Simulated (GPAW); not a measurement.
## STM contrast on 1T-GeI2 monolayer

Wanted: filled- and empty-state images of 1T-GeI2 monolayer, with its work function.

Main program and level: GPAW 26.7.0; GPAW, PAW setups; layer in a repeated cell with vacuum, relaxation of atoms and in-plane cell, in the first sound run; inputs show where later runs differ.

This is a report of a sequence of runs, with most program output left out.

## 1. Set-up

The cell holds 3 atoms: 2 I and 1 Ge. Its edges and angles: a = 4.330 Å, b = 4.330 Å, c = 17.789 Å, α = 90.0°, β = 90.0°, γ = 120.0°. Vacuum lies along c.

## 2. Relaxing the atoms

The atoms are relaxed first, since the surface dipole, and with it the work function, follows the positions of the outer layers.

run.py reads:

```python
import json
import numpy as np
from ase import Atoms
from ase.filters import FrechetCellFilter
from ase.optimize import BFGS
from gpaw import GPAW, PW

slab = Atoms(
    ['I', 'Ge', 'I'],
    positions=[
        [2.16500, 1.24996, 8.00000],
        [0.00000, 0.00000, 8.89443],
        [-0.00000, 2.49993, 9.78885]],
    cell=[[4.33, 0.0, 0.0], [-2.165, 3.74989, 0.0], [0.0, 0.0, 17.7889]],
    pbc=[True, True, True])

slab.calc = GPAW(mode=PW(600), xc='PBE', kpts={'size': (9, 9, 1), 'gamma': True},
                 occupations={'name': 'fermi-dirac', 'width': 0.05}, nbands='200%',
                 convergence={'density': 1e-05}, maxiter=200,
                 symmetry={'tolerance': 1e-3}, txt='slab.txt')
result = {}
# The in-plane cell is free; stress needs a cell that repeats along all three vectors
path = []
opt = BFGS(FrechetCellFilter(slab, mask=[1, 1, 0, 0, 0, 1]), maxstep=0.2)
opt.attach(lambda: path.append((slab.get_potential_energy(), slab.positions.tolist(), slab.get_forces().tolist())))
result['relaxed'] = bool(opt.run(fmax=0.02, steps=45))
result['path'] = path
result['cell'] = slab.cell.tolist()
print('in-plane lattice', slab.cell.cellpar().round(4)[[0, 1, 5]])
energy = slab.get_potential_energy()
fermi = slab.calc.get_fermi_level()
v = slab.calc.get_electrostatic_potential().mean((0, 1)) - fermi
n = slab.calc.get_pseudo_density().mean((0, 1))
L = slab.cell[2, 2]
z = np.arange(len(v)) * L / len(v)
low, high = slab.positions[:, 2].min(), slab.positions[:, 2].max()
below, above = np.interp([low - 5.8, high + 5.8], z, v)
slopes = [np.interp(x, z, np.gradient(v, z)) for x in (low - 5.8, high + 5.8)]
eps = np.array([[slab.calc.get_eigenvalues(k, s) for k in range(len(slab.calc.get_ibz_k_points()))]
                for s in range(slab.calc.get_number_of_spins())]) - fermi
top, bottom = eps[eps < 0].max(), eps[eps > 0].min()
dipole = slab.get_dipole_moment()[2]
print(f'energy {energy:.4f} eV, Fermi level {fermi:.4f} eV, dipole {dipole:.5f} e A')
print(f'potential 5.8 A off the faces, from the Fermi level: lower {below:.4f} eV, upper {above:.4f} eV')
print(f'slope of the potential there: lower {slopes[0]:.5f}, upper {slopes[1]:.5f} eV/A')
print(f'nearest levels on the mesh: {top:.4f} and {bottom:.4f} eV')
print('magnetic moment', round(slab.get_magnetic_moment(), 3))
result.update(energy=energy, fermi=fermi, dipole=dipole, below=below, above=above, slopes=slopes, edges=[top, bottom],
              z=z.tolist(), v=v.tolist(), n=n.tolist(), positions=slab.positions.tolist(),
              forces=slab.get_forces(apply_constraint=False).tolist(), moments=slab.get_magnetic_moments().tolist())
json.dump(result, open('result.json', 'w'))
```

On the command line:

```
> OMP_NUM_THREADS=1 OPENBLAS_NUM_THREADS=1 python run.py
```

Run time: 6.9 min. Hardware: 1 thread of Intel Xeon at 2.80GHz (Skylake/Cascade Lake), shared host; peak memory 0.43 GiB.

This step gave:

```yaml
dipole_along_the_normal: 8.63e-5 e·Å
levels_nearest_the_fermi_level_on_the_mesh: -1.083, 1.026 eV from the Fermi level
```

Electrostatic potential energy of an electron (without an applied field's), less the Fermi level, planar mean against z:

z (Å), electrostatic potential energy of an electron (without an applied field's), less the Fermi level, planar mean (eV) and a bar from the least value:
```
        0        4.9 ##############################
        1        4.9 ##############################
        2        4.9 ##############################
        3        4.9 ##############################
        4        4.9 ##############################
        5        4.8 ##############################
        6        3.2 ###########################
        7      -12.1 
        8       -1.9 ##################
        9       -8.3 #######
       10       -3.7 ###############
       11       -7.9 #######
       12        4.0 ############################
       13        4.8 ##############################
       14        4.9 ##############################
       15        4.9 ##############################
       16        4.9 ##############################
       17        4.9 ##############################
```

The pseudo valence density, planar mean oscillates, so the rows of the table below give means over windows of 1.02 Å about each position, cut where the curve ends. Its maxima inside the range that stand out by 2 % of the span (Å: e/Å³): 6.6: 0.238, 7.6: 0.273, 10.2: 0.273, 11.2: 0.238. Its minima: 7.1: 0.119, 8.8: 0.0325, 10.7: 0.119.

The pseudo valence density, planar mean by z; means over each step:

```
z (Å)  pseudo valence density, planar mean (e/Å³)
 2.55                                      4.3e-6
 3.57                                      8.8e-5
 4.59                                     0.00183
 5.61                                      0.0356
 6.63                                       0.181
 7.65                                       0.223
 8.67                                       0.131
 9.69                                       0.228
10.71                                       0.190
11.73                                       0.104
12.75                                     0.00698
13.77                                      3.4e-4
14.79                                      1.6e-5
```

The relaxation lowered the energy of the cell by 3.90 eV (energies extrapolated to zero smearing; the optimiser's log prints free energies). The largest force left on a free atom is 0.0010 eV/Å.

## 3. The slab's potential

The work function is the vacuum plateau of the electrostatic potential less the Fermi level; a dipole layer lets the two faces have plateaus of their own.

This step: GPAW, PAW setups; slab in vacuum (GPAW 26.7.0).

The cell differs from the one that the last finished run ended in (c 17.789 → 19.488 Å).

run.py reads:

```python
import json
import numpy as np
from ase import Atoms
from ase.dft.stm import STM
from gpaw import GPAW, PW

slab = Atoms(
    ['I', 'Ge', 'I'],
    positions=[
        [2.14986, 1.24122, 8.00000],
        [-0.00000, -0.00000, 9.74427],
        [-0.00000, 2.48245, 11.48852]],
    cell=[[4.29972, -0.0, 0.0], [-2.14986, 3.72367, 0.0], [0.0, 0.0, 19.4885]],
    pbc=[True, True, False])

slab.calc = GPAW(mode=PW(400), xc='PBE', kpts={'size': (9, 9, 1), 'gamma': True},
                 occupations={'name': 'fermi-dirac', 'width': 0.05}, nbands='200%',
                 convergence={'density': 1e-05}, maxiter=200,
                 poissonsolver={'dipolelayer': 'xy'},
                 symmetry={'tolerance': 1e-3}, txt='slab.txt')
result = {}
energy = slab.get_potential_energy()
fermi = slab.calc.get_fermi_level()
v = slab.calc.get_electrostatic_potential().mean((0, 1)) - fermi
n = slab.calc.get_pseudo_density().mean((0, 1))
L = slab.cell[2, 2]
z = np.arange(len(v)) * L / len(v)
low, high = slab.positions[:, 2].min(), slab.positions[:, 2].max()
below, above = np.interp([low - 5.8, high + 5.8], z, v)
slopes = [np.interp(x, z, np.gradient(v, z)) for x in (low - 5.8, high + 5.8)]
eps = np.array([[slab.calc.get_eigenvalues(k, s) for k in range(len(slab.calc.get_ibz_k_points()))]
                for s in range(slab.calc.get_number_of_spins())]) - fermi
top, bottom = eps[eps < 0].max(), eps[eps > 0].min()
dipole = slab.get_dipole_moment()[2]
print(f'energy {energy:.4f} eV, Fermi level {fermi:.4f} eV, dipole {dipole:.5f} e A')
print(f'potential 5.8 A off the faces, from the Fermi level: lower {below:.4f} eV, upper {above:.4f} eV')
print(f'slope of the potential there: lower {slopes[0]:.5f}, upper {slopes[1]:.5f} eV/A')
print(f'nearest levels on the mesh: {top:.4f} and {bottom:.4f} eV')
print('magnetic moment', round(slab.get_magnetic_moment(), 3))
result.update(energy=energy, fermi=fermi, dipole=dipole, below=below, above=above, slopes=slopes, edges=[top, bottom],
              z=z.tolist(), v=v.tolist(), n=n.tolist(), positions=slab.positions.tolist(),
              forces=slab.get_forces(apply_constraint=False).tolist(), moments=slab.get_magnetic_moments().tolist())

# Images need the states of the whole zone, up to time reversal
slab.calc = slab.calc.fixed_density(symmetry={'point_group': False}, txt='states.txt', nbands='260%',
                                    convergence={'bands': 'CBM+0.8'})
stm = STM(slab)
result['stm'] = []
for bias in [-0.5, 0.5]:
    height = high + 3.5
    current = stm.get_averaged_current(bias, height)
    x, y, h = stm.scan(bias, current)
    i, f = divmod(height / L * stm.ldos.shape[2], 1)
    I = abs((1 - f) * stm.ldos[:, :, int(i)] + f * stm.ldos[:, :, int(i) + 1])
    print(f'bias {bias} V: mean current at 3.5 A {current:.4e}, corrugation {np.ptp(h):.4f} A')
    result['stm'].append(dict(bias=bias, current=current, h=(h - high).tolist(), I=I.tolist()))
json.dump(result, open('result.json', 'w'))
```

Wall time 39 s (1 thread); peak memory 0.37 GiB.

This step gave:

| Quantity | Value |
| --- | --- |
| dipole along the normal | 0.001103 e·Å |
| levels nearest the Fermi level on the mesh | -1.124, 0.9855 eV from the Fermi level |
| upper work function | 4.849 eV |
| lower work function | 4.853 eV |
| upper ionisation energy | 5.973 eV |

Electrostatic potential energy of an electron (without an applied field's), less the Fermi level, planar mean against z:

```
z (Å)  electrostatic potential energy of an electron (without an applied field's), less the Fermi level, planar mean (eV)
    0                                                                                                                4.85
    1                                                                                                                4.85
    2                                                                                                                4.85
    3                                                                                                                4.85
    4                                                                                                                4.85
    5                                                                                                                4.85
    6                                                                                                                4.72
    7                                                                                                                2.27
    8                                                                                                               -13.4
    9                                                                                                               -1.73
   10                                                                                                               -6.65
   11                                                                                                               -6.17
   12                                                                                                               -4.53
   13                                                                                                                4.28
   14                                                                                                                4.82
   15                                                                                                                4.85
   16                                                                                                                4.85
   17                                                                                                                4.85
   18                                                                                                                4.85
   19                                                                                                                4.85
```

The pseudo valence density, planar mean by z:

```
z (Å)  pseudo valence density, planar mean (e/Å³)
 0.00                                     -2.7e-6
 0.65                                      2.7e-6
 1.30                                     -2.7e-6
 1.95                                      2.8e-6
 2.60                                     -2.5e-6
 3.25                                      4.8e-6
 3.90                                      9.7e-6
 4.55                                      9.0e-5
 5.41                                     0.00114
 6.06                                     0.00787
 6.71                                      0.0520
 7.36                                       0.220
 8.01                                       0.119
 8.66                                       0.265
 9.31                                       0.206
 9.96                                       0.106
10.61                                       0.231
11.26                                       0.191
11.91                                       0.237
12.56                                      0.0923
13.21                                      0.0150
13.86                                     0.00217
14.72                                      1.6e-4
15.37                                      2.7e-5
16.02                                      6.1e-7
16.67                                      3.4e-6
17.32                                     -2.7e-6
17.97                                      2.8e-6
18.62                                     -2.7e-6
19.27                                      2.7e-6
```

The layer is gapped, so the Fermi level lies somewhere inside the gap, set by smearing and numerics, and these work functions are no property of the material; the band edges below the vacuum level are. The potential is flat to 1.1e-4 eV/Å where it is read, so the vacuum is wide enough. At -0.5 and 0.5 V the search found no usable constant-current contour near the set height, since the window lies inside the gap and carries no current, so the printed corrugation is no image; it is left out.

## 4. A changed run

One more run, with changed settings.

Edit run.py of step 3 so:

```diff
@@ -3,3 +3,2 @@
 from ase import Atoms
-from ase.dft.stm import STM
 from gpaw import GPAW, PW
@@ -16,4 +15,4 @@
 slab.calc = GPAW(mode=PW(400), xc='PBE', kpts={'size': (9, 9, 1), 'gamma': True},
-                 occupations={'name': 'fermi-dirac', 'width': 0.05}, nbands='200%',
-                 convergence={'density': 1e-05}, maxiter=200,
+                 occupations={'name': 'fermi-dirac', 'width': 2.0}, nbands='200%',
+                 convergence={'density': 1e-05}, maxiter=75,
                  poissonsolver={'dipolelayer': 'xy'},
@@ -42,16 +41,2 @@
               forces=slab.get_forces(apply_constraint=False).tolist(), moments=slab.get_magnetic_moments().tolist())
-
-# Images need the states of the whole zone, up to time reversal
-slab.calc = slab.calc.fixed_density(symmetry={'point_group': False}, txt='states.txt', nbands='260%',
-                                    convergence={'bands': 'CBM+0.8'})
-stm = STM(slab)
-result['stm'] = []
-for bias in [-0.5, 0.5]:
-    height = high + 3.5
-    current = stm.get_averaged_current(bias, height)
-    x, y, h = stm.scan(bias, current)
-    i, f = divmod(height / L * stm.ldos.shape[2], 1)
-    I = abs((1 - f) * stm.ldos[:, :, int(i)] + f * stm.ldos[:, :, int(i) + 1])
-    print(f'bias {bias} V: mean current at 3.5 A {current:.4e}, corrugation {np.ptp(h):.4f} A')
-    result['stm'].append(dict(bias=bias, current=current, h=(h - high).tolist(), I=I.tolist()))
 json.dump(result, open('result.json', 'w'))
```

It took 40 s on 1 thread; peak memory 0.21 GiB.

The run finished. A setting was moved off its sound value on purpose, so it serves as a test and not as the result.

The fault put into the input: a smearing of electronvolts (width = 2.0).

## 5. What came out

* work function, both faces (Fermi level placed in the gap by the smearing): 4.85 eV
* ionisation energy from the upper face (highest filled level on the mesh): 5.97 eV
* electron affinity from the upper face (lowest empty Kohn-Sham level on the mesh): 3.86 eV
* dipole along the normal: 0.0011 e Å, near the numerical noise

With plane waves and PBE the ionisation energy from the upper face is 5.97 eV and the Kohn-Sham electron affinity 3.86 eV. The levels nearest the Fermi level on the mesh lie 2.11 eV apart, so the slab is gapped there: the smearing puts the Fermi level inside the gap, and from either face the ionisation energy is the work function plus 1.1 eV. Both are Kohn-Sham levels on the mesh, and semilocal gaps are too small, so the affinity tends to come out too large and the ionisation energy too small. With elements this heavy, spin-orbit coupling can move band edges by tenths of an eV. The small printed dipole stands for a step of -12 meV from the lower to the upper face, and the probes find -3.7 meV; values this small are near the numerical noise of both. The layer's cell and atoms come from the relaxation; spin-orbit coupling and temperature are left out.

[Logs are printed without paths, hosts, clocks, repeated set-up lines and the standing remarks that a program may print on its own settings, such as how far it seeks lower states.]

[Hosts, paths, dates, database ids (printed as entryN), source tags and the programs' standing remarks are cut or masked in the printed files.]
